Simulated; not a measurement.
**Simulated STM of Cu(100)-c(2x2)-Ge, bridge site**

Aim: Tersoff-Hamann images and vacuum spectra of Cu(100)-c(2x2)-Ge, bridge site.

Main program and level: unnamed code; plane-wave DFT, PBE-D3(BJ), built-in PAW, in the first sound run; inputs show where later runs differ.

Report form: the programs' logs are mostly left out.

### 1. Starting point

The cell holds 9 atoms: 8 Cu and 1 Ge. Its edges and angles: a = 3.610 Å, b = 3.610 Å, c = 24.646 Å, α = 90.0°, β = 90.0°, γ = 90.0°. Vacuum lies along c.

### 2. Relaxing the slab

The structure is relaxed first, because levels and dipoles at a surface follow the positions of the outer atoms.

The input, input.yaml:

```yaml
crystal:
  lattice:
    - [3.61, 0.0, 0.0]
    - [0.0, 3.61, 0.0]
    - [0.0, 0.0, 24.6455612522]
  atoms:
    - { symbol: Cu, position: [0.0, 0.5, 0.3448896908] }
    - { symbol: Cu, position: [0.5, 0.0, 0.3448896908] }
    - { symbol: Cu, position: [0.0, 0.0, 0.418128031] }
    - { symbol: Cu, position: [0.5, 0.5, 0.418128031] }
    - { symbol: Cu, position: [0.0, 0.5, 0.4913663713] }
    - { symbol: Cu, position: [0.5, 0.0, 0.4913663713] }
    - { symbol: Cu, position: [0.0, 0.0, 0.5646047115] }
    - { symbol: Cu, position: [0.5, 0.5, 0.5646047115] }
    - { symbol: Ge, position: [0.25, 0.75, 0.6551103092] }
kpoints:
  mp_grid: { grid: [8, 8, 1] }
hamiltonian:
  xc: pbe
  dispersion: d3bj
scf:
  occupations: { method: fermi_dirac, width: 0.1 }
  convergence: { dr2_threshold: 1.0e-08 }
efield:
  axis: 3
  dipole_correction: true
  ramp_position: 0.97
  ramp_width: 0.06
relax:
  f_tol: 0.015
  max_steps: 90
  constraints: [{ sites: [0, 1, 2, 3] }]
output:
  write_potential: true
  write_density: true
  volumetric_format: npy
```

The run is started by

```
$ dft run input.yaml --threads 4 --pin off --max-ram 6144MiB --backend cpu --events-out ev --progress --plain --runs-dir out
```

It took 1.9 min on 4 threads of Arm Neoverse V1, shared host; peak memory 1.2 GiB.

Relaxation path:

| step | energy less that of the first step (eV) | largest force component (eV/Å) |
| --- | --- | --- |
| 1 | 0.0000 | 1.1497 |
| 2 | -0.1427 | 0.3576 |
| 3 | -0.1589 | 0.0774 |
| 4 | -0.1605 | 0.0200 |
| 5 | -0.1606 | 0.0003 |

Forces are held to the 4 operations that the run works with; a distortion that breaks them can't arise in this run.

The atoms that moved most (Å):

| atom | dx | dy | dz | length |
| --- | --- | --- | --- | --- |
| Ge9 | 0.000 | 0.000 | -0.298 | 0.298 |
| Cu7 | -0.022 | 0.022 | -0.060 | 0.068 |
| Cu8 | 0.022 | -0.022 | -0.060 | 0.068 |
| Cu5 | 0.005 | 0.005 | -0.039 | 0.040 |
| Cu6 | -0.005 | -0.005 | -0.039 | 0.040 |

Final coordinates:

```cif
data_structure
_symmetry_space_group_name_H-M 'P 1'
_symmetry_Int_Tables_number 1
_cell_length_a 3.6100
_cell_length_b 3.6100
_cell_length_c 24.6456
_cell_angle_alpha 90.000
_cell_angle_beta 90.000
_cell_angle_gamma 90.000
_cell_volume 321.18
loop_
_atom_site_label
_atom_site_type_symbol
_atom_site_fract_x
_atom_site_fract_y
_atom_site_fract_z
_atom_site_occupancy
Cu1 Cu 0.00000 0.50000 0.34489 1
Cu2 Cu 0.50000 0.00000 0.34489 1
Cu3 Cu 0.00000 0.00000 0.41813 1
Cu4 Cu 0.50000 0.50000 0.41813 1
Cu5 Cu 0.00146 0.50146 0.48977 1
Cu6 Cu 0.49854 0.99854 0.48977 1
Cu7 Cu 0.99378 0.00622 0.56215 1
Cu8 Cu 0.50622 0.49378 0.56215 1
Ge9 Ge 0.25000 0.75000 0.64304 1
```

This step gave:

* energy at zero smearing: -57297.6053 eV
* work function, upper face: 4.586 eV
* work function, lower face: 4.532 eV
* dipole along the normal: -0.003875 e·Å
* step between the vacuum levels: 0.05382 eV

The relaxation took 5 steps and lowered the energy by 0.16 eV; the largest force on the free atoms ends at 3.3e-4 eV/Å.

The work function of the upper face is 4.59 eV.

### 3. Images and spectra

This step: plane-wave DFT, PBE-D3(BJ), built-in PAW; Tersoff-Hamann images.

In the Tersoff-Hamann model the current follows the density of the states between the Fermi level and the bias, at the tip's place. That density is a faint tail, so the mesh is dense, empty bands are added and converged tightly, and narrow windows give the spectrum.

The input, input.yaml:

```yaml
crystal:
  lattice:
    - [3.61, 0.0, 0.0]
    - [0.0, 3.61, 0.0]
    - [0.0, 0.0, 24.6455612522]
  atoms:
    - { symbol: Cu, position: [0.0, 0.5, 0.3448896908] }
    - { symbol: Cu, position: [0.5, 0.0, 0.3448896908] }
    - { symbol: Cu, position: [0.0, 0.0, 0.418128031] }
    - { symbol: Cu, position: [0.5, 0.5, 0.418128031] }
    - { symbol: Cu, position: [0.0014632856, 0.5014632856, 0.4897671657] }
    - { symbol: Cu, position: [0.4985367144, -0.0014632856, 0.4897671657] }
    - { symbol: Cu, position: [-0.0062231474, 0.0062231474, 0.5621542685] }
    - { symbol: Cu, position: [0.5062231474, 0.4937768526, 0.5621542685] }
    - { symbol: Ge, position: [0.25, 0.75, 0.6430356742] }
kpoints:
  mp_grid: { grid: [16, 16, 1] }
hamiltonian:
  xc: pbe
  dispersion: d3bj
scf:
  occupations: { method: fermi_dirac, width: 0.05 }
  convergence: { dr2_threshold: 1.0e-09 }
  n_extra_bands: 20
efield:
  axis: 3
  dipole_correction: true
  ramp_position: 0.97
  ramp_width: 0.06
output:
  band_densities:
    - { e_range: [-0.2, 0] }
    - { e_range: [-0.7, 0] }
    - { e_range: [-1.5, 0] }
    - { e_range: [0, 0.2] }
    - { e_range: [0, 0.7] }
    - { e_range: [0, 1.5] }
    - { e_range: [-2.0, -1.8] }
    - { e_range: [-1.8, -1.6] }
    - { e_range: [-1.6, -1.4] }
    - { e_range: [-1.4, -1.2] }
    - { e_range: [-1.2, -1.0] }
    - { e_range: [-1.0, -0.8] }
    - { e_range: [-0.8, -0.6] }
    - { e_range: [-0.6, -0.4] }
    - { e_range: [-0.4, -0.2] }
    - { e_range: [0.2, 0.4] }
    - { e_range: [0.4, 0.6] }
    - { e_range: [0.6, 0.8] }
    - { e_range: [0.8, 1.0] }
    - { e_range: [1.0, 1.2] }
    - { e_range: [1.2, 1.4] }
    - { e_range: [1.4, 1.6] }
    - { e_range: [1.6, 1.8] }
    - { e_range: [1.8, 2.0] }
  band_residual_tolerance: 0.0001
  dos: { projected: true, e_range: [-5, 4] }
  write_potential: true
  write_density: true
  volumetric_format: npy
```

It took 2 min on 4 threads; peak memory 2.6 GiB.

Numbers from this step:

```yaml
energy_at_zero_smearing: -57297.5998 eV
work_function_upper_face: 4.623 eV
work_function_lower_face: 4.551 eV
dipole_along_the_normal: -0.005196 e·Å
decay_constant_at_minus_0p2_v: 1.204 Å⁻¹
decay_constant_at_minus_0p7_v: 1.183 Å⁻¹
decay_constant_at_minus_1p5_v: 1.210 Å⁻¹
decay_constant_at_plus_0p2_v: 1.253 Å⁻¹
decay_constant_at_plus_0p7_v: 1.165 Å⁻¹
decay_constant_at_plus_1p5_v: 1.100 Å⁻¹
step_between_the_vacuum_levels: 0.07216 eV
```

Tip height over the top atom over a1 and a2. Constant current at the density 1.272e-05 e/Å^3, sample bias +0.2 V.

Ten even steps from '0' (3.14 Å) to '9' (3.71 Å):
```
6778888888776655443344556
7788899988877665544445566
7889999999887766554455567
7889999999988766555555667
8899999999988776655555667
8899999999988776655555677
8899999999988776655555667
7889999999988776655555667
7889999999888766555455567
7788999998887766554445566
6778888888877665544444556
6677888888776655443334455
5667777777766554333233345
5566677776665543322222334
4556666666655433221112233
3455566665554332111011123
3445555555544322100000122
3344555555443321100000112
3344555554443221000000112
3445555555443321100000122
3455555555544322100001123
4555666665554332111111233
5566667666655433221122334
5667777777665543322223345
6677788877766554333333455
```
Columns: a1 from 0 to 0.96; rows upwards: a2 from 0 to 0.96.

Tip height over the top atom over a1 and a2. Constant current at the density 5.178e-05 e/Å^3, sample bias +0.7 V.

Ten even steps from '_' (3.25 Å) to '@' (3.66 Å):
```
**####%%%%%%%%%%%%%%####****++======------====++**
####%%%%%%@@@@@@%%%%%%####****++++==========++++**
##%%%%%%@@@@@@@@@@@@%%%%####**++++++======++++****
##%%%%@@@@@@@@@@@@@@%%%%%%##****++++++++++++****##
%%%%@@@@@@@@@@@@@@@@@@%%%%####****++++++++++****##
%%%%@@@@@@@@@@@@@@@@@@%%%%####****++++++++++****##
%%%%@@@@@@@@@@@@@@@@@@%%%%####****++++++++++****##
##%%%%@@@@@@@@@@@@@@@@%%%%####**++++++++++++****##
##%%%%@@@@@@@@@@@@@@%%%%####****++++++==++++++**##
####%%%%%%@@@@@@@@%%%%%%####**++++========++++****
**####%%%%%%%%%%%%%%%%####**++++==============++**
****####%%%%%%%%%%######****++====----------====++
++****################****++====----::::::----====
==++******########****++++====--::::::::::::----==
====++++************++++====--::::..........::----
--==++++++******++++++====--::::....______....::--
--====++++++++++++++====----::....__________..::::
----====++++++++++++====--::::..____________....::
----====++++++++++======--::::..____________....::
----====++++++++++++====--::::..____________....::
--====++++++++++++++++==----::....________....::--
====++++**********++++====----::............::::--
==++++****************++====----::::......::::--==
++******############****++====----::::::::----====
****######%%%%%%######****++====------------====++
```
Columns: a1 from 0 to 0.96; rows upwards: a2 from 0 to 0.96.

Tip height over the top atom over a1 and a2. Constant current at the density 1.615e-04 e/Å^3, sample bias +1.5 V.

Ten even steps from '_' (3.28 Å) to '@' (3.65 Å):
```
****####%%%%%%%%%%%%####****++++====--------====++
**####%%%%%%@@@@%%%%%%####****++++==========++++**
####%%%%@@@@@@@@@@@@%%%%####****++++======++++****
##%%%%@@@@@@@@@@@@@@@@%%%%##****++++++==++++++****
##%%%%@@@@@@@@@@@@@@@@%%%%####**++++++++++++****##
##%%@@@@@@@@@@@@@@@@@@%%%%####****++++++++++****##
##%%@@@@@@@@@@@@@@@@@@%%%%####**++++++++++++****##
##%%%%@@@@@@@@@@@@@@%%%%%%##****++++++++++++****##
##%%%%@@@@@@@@@@@@@@%%%%####**++++++====++++++**##
####%%%%@@@@@@@@%%%%%%####****++++========++++****
**####%%%%%%%%%%%%%%####****++======----====++++**
****####%%%%%%%%%%####****++====----------====++++
++****##############****++====----::::::::----==++
++++******######******++====----::::::::::::----==
==++++************++++====----::..........::::----
--==++++++++**++++++++==----::......____....::::--
--====++++++++++++++====--::::....__________..::::
----====++++++++++====----::::..____________....::
----======++++++++====----::::..____________....::
----====++++++++++++====--::::....__________....::
----==++++++++++++++++====--::::..__________..::::
--==++++++********++++++==----::::............::--
====++****************++++==----::::......::::----
==++******##########****++++==----::::::::::----==
++****################****++++==--------------====
```
Columns: a1 from 0 to 0.96; rows upwards: a2 from 0 to 0.96.

Tip height over the top atom over a1 and a2. Constant current at the density 9.415e-05 e/Å^3, sample bias -1.5 V.

Ten even steps from '_' (3.32 Å) to '@' (3.64 Å):
```
****####%%%%%%%%%%####****++++==------------==++++
**####%%%%%%%%%%%%%%%%##****++++====----======++**
####%%%%@@@@@@@@@@%%%%####****++============++++**
##%%%%@@@@@@@@@@@@@@%%%%####**++++========++++****
##%%%%@@@@@@@@@@@@@@@@%%####****++++======++++**##
##%%%%@@@@@@@@@@@@@@@@%%%%##****++++====++++++**##
##%%%%@@@@@@@@@@@@@@@@%%%%##****++++====++++++**##
##%%%%@@@@@@@@@@@@@@%%%%####****++++======++++****
####%%%%@@@@@@@@@@@@%%%%####**++++==========++++**
**##%%%%%%@@@@@@%%%%%%####****++============++++**
****####%%%%%%%%%%%%####****++====--------====++++
++****######%%%%######****++++==--------------==++
++++****############****++++==----::::::::::----==
==++++****************++++==----::::......::::----
--==++++++********++++====----::............::::--
----====++++++++++++====----::......______....::::
::--======++++++++====----::::....__________....::
::----================----::....______________..::
::----================----::....______________..::
::--========++++======----::....____________....::
----====++++++++++======--::::....__________..::::
--====++++++++++++++++==----::::....____......::--
==++++++**********++++++==----::::........::::----
++++******######******++++==----::::::::::::----==
++****##############****++++==----::::::::----==++
```
Columns: a1 from 0 to 0.96; rows upwards: a2 from 0 to 0.96.

Density over a1 and a2. Constant height 3.5 Å over the top atom, sample bias -1.5 V.

Ten even steps from '0' (0.64 × 1e-4 e/Å³) to '9' (1.35 × 1e-4 e/Å³):
```
4566777776655433222222334
5667788877665443322223344
5678888888766544332233345
6778999998876554333333445
6788999999876654433333455
6788999999877654433333455
6788999999877654433333455
6778999998876654433333445
6678899988776554333333345
5667888887766543332223344
4566777777665443322222334
4556667766654433221122233
3445566665544332211111223
3344555555443322111111122
2334444444333221100000112
2233344443332211000000011
1223333333322110000000011
1222333333221110000000001
1222333333221110000000001
1223333333222110000000011
2233333333322110000000011
2333444443332211000000112
3344455544433221110011122
3445555555443322111111223
4455666666544332211112233
```
Columns: a1 from 0 to 0.96; rows upwards: a2 from 0 to 0.96.

The local density of states 4 A over the top atom by energy, zero at the Fermi level; values in e/(Å³ eV):

| energy (eV) | mean over the cell | over Ge (atom 9) | over Cu (atom 7) |
| --- | --- | --- | --- |
| -1.90 | 5.9e-6 | 8.9e-6 | 5.9e-6 |
| -1.70 | 6.7e-6 | 1.0e-5 | 6.7e-6 |
| -1.50 | 5.8e-6 | 7.9e-6 | 5.8e-6 |
| -1.30 | 8.2e-6 | 1.2e-5 | 8.2e-6 |
| -1.10 | 7.3e-6 | 1.2e-5 | 7.4e-6 |
| -0.90 | 6.2e-6 | 8.0e-6 | 6.4e-6 |
| -0.70 | 2.6e-5 | 3.5e-5 | 2.6e-5 |
| -0.50 | 2.9e-5 | 3.5e-5 | 2.9e-5 |
| -0.30 | 3.0e-5 | 3.5e-5 | 3.1e-5 |
| -0.10 | 3.1e-5 | 4.2e-5 | 3.1e-5 |
| 0.10 | 1.8e-5 | 2.9e-5 | 1.8e-5 |
| 0.30 | 3.8e-5 | 4.7e-5 | 3.8e-5 |
| 0.50 | 1.6e-5 | 2.3e-5 | 1.6e-5 |
| 0.70 | 2.0e-5 | 2.5e-5 | 2.0e-5 |
| 0.90 | 6.9e-5 | 8.4e-5 | 6.9e-5 |
| 1.10 | 6.1e-5 | 8.1e-5 | 6.0e-5 |
| 1.30 | 3.6e-5 | 5.0e-5 | 3.5e-5 |
| 1.50 | 4.9e-5 | 6.9e-5 | 4.7e-5 |
| 1.70 | 2.4e-5 | 2.3e-5 | 2.2e-5 |
| 1.90 | 9.3e-5 | 1.3e-4 | 9.0e-5 |

States from 0 to 0.7 eV. The planar mean of the window's density by height over the top atom:

| height over the top atom (Å) | planar mean of the window's density (e/Å³) |
| --- | --- |
| 1.50 | 0.00444 |
| 1.75 | 0.00264 |
| 2.00 | 0.00154 |
| 2.25 | 8.8e-4 |
| 2.50 | 5.1e-4 |
| 2.75 | 2.9e-4 |
| 3.00 | 1.6e-4 |
| 3.25 | 9.2e-5 |
| 3.50 | 5.2e-5 |
| 3.75 | 2.9e-5 |
| 4.00 | 1.6e-5 |
| 4.25 | 9.0e-6 |
| 4.50 | 5.0e-6 |
| 4.75 | 2.8e-6 |
| 5.00 | 1.5e-6 |
| 5.25 | 8.6e-7 |
| 5.50 | 4.7e-7 |
| 5.75 | 2.6e-7 |
| 6.00 | 1.5e-7 |
| 6.25 | 8.1e-8 |
| 6.50 | 4.5e-8 |
| 6.75 | 2.5e-8 |
| 7.00 | 1.4e-8 |

Projected DOS per atom over height of the atomic layer and energy from the Fermi level. Layers: Cu2 Cu2 Cu2 Cu2 Ge from below.

Ten even steps from '_' (0.06 states/eV) to '@' (5.64 states/eV), each cell a mean:
```
__________
__________
________..
________..
________..
________..
________..
________..
________..
________..
________..
________..
..______..
%%++--..__
@@++##==__
%%++++##__
++++++##..
--++**##__
::==::==__
..==--==__
..--==::__
__......__
```
Columns: height of the atomic layer (Å) from 8.5 to 15.8 (not evenly spaced); rows upwards: energy from the Fermi level (eV) from -4.97 to 3.92.

Band density in the ca plane at fractional y = 0.000, with atoms of Cu within 0.2 Å of it.

Values in units of 1e-2 Å⁻³, 5 rows by 16 columns, each cell a mean:
```
0.2 0.3 0.3 2.6 0.8 0.3 0.8 3.0 0.4 0.3 0.2 0.0 0.0 0.0 0.0 0.0
0.3 1.0 0.3 0.2 0.3 1.2 0.3 0.2 0.2 0.2 0.1 0.0 0.0 0.0 0.0 0.0
0.4 3.3 1.2 0.1 0.5 5.6 0.3 0.2 0.3 0.5 0.3 0.0 0.0 0.0 0.0 0.0
0.3 0.7 0.4 0.3 0.4 0.7 0.3 0.4 0.7 0.8 0.5 0.1 0.0 0.0 0.0 0.0
0.2 0.4 0.3 5.4 0.8 0.4 1.2 4.8 0.7 0.8 0.4 0.1 0.0 0.0 0.0 0.0
```
Columns run along c (16.0 Å, from fractional 0.28 to 0.93 of the cell), rows up along a (3.6 Å). Atoms in or near the plane, at fractional coordinates: Cu at (0.34, 0.50), Cu at (0.42, 0.00), Cu at (0.49, 0.50), Cu at (0.56, 0.99).

Band density in the ca plane at fractional y = 0.000, with atoms of Cu within 0.2 Å of it.

Ten steps, logarithmic in the rise over the least value, from '0' (0.00 Å⁻³) to '9' (0.34 Å⁻³), each cell a mean:
```
11222222478532222358853333322100000000000000
12233322234322223334432222221100000000000000
12334422222223433322222222221100000000000000
12357842122235884222222222222100000000000000
12358952122236995322223333332210000000000000
12335632222223664222233444443210000000000000
12233322233332332223334444443210000000000000
11222222466333222246534444443210000000000000
11222222599633222369953444433210000000000000
```
Columns run along c (16.0 Å, from fractional 0.28 to 0.93 of the cell), rows up along a (3.6 Å). Atoms in or near the plane, at fractional coordinates: Cu at (0.34, 0.50), Cu at (0.42, 0.00), Cu at (0.49, 0.50), Cu at (0.56, 0.99).

(Continued in part 2 of 2.)

[Logs are printed without paths, hosts, clocks, repeated set-up lines and the standing remarks that a program may print on its own settings, such as how far it seeks lower states.]

[Hosts, paths, dates, database ids (printed as entryN), source tags and the programs' standing remarks are cut or masked in the printed files.]
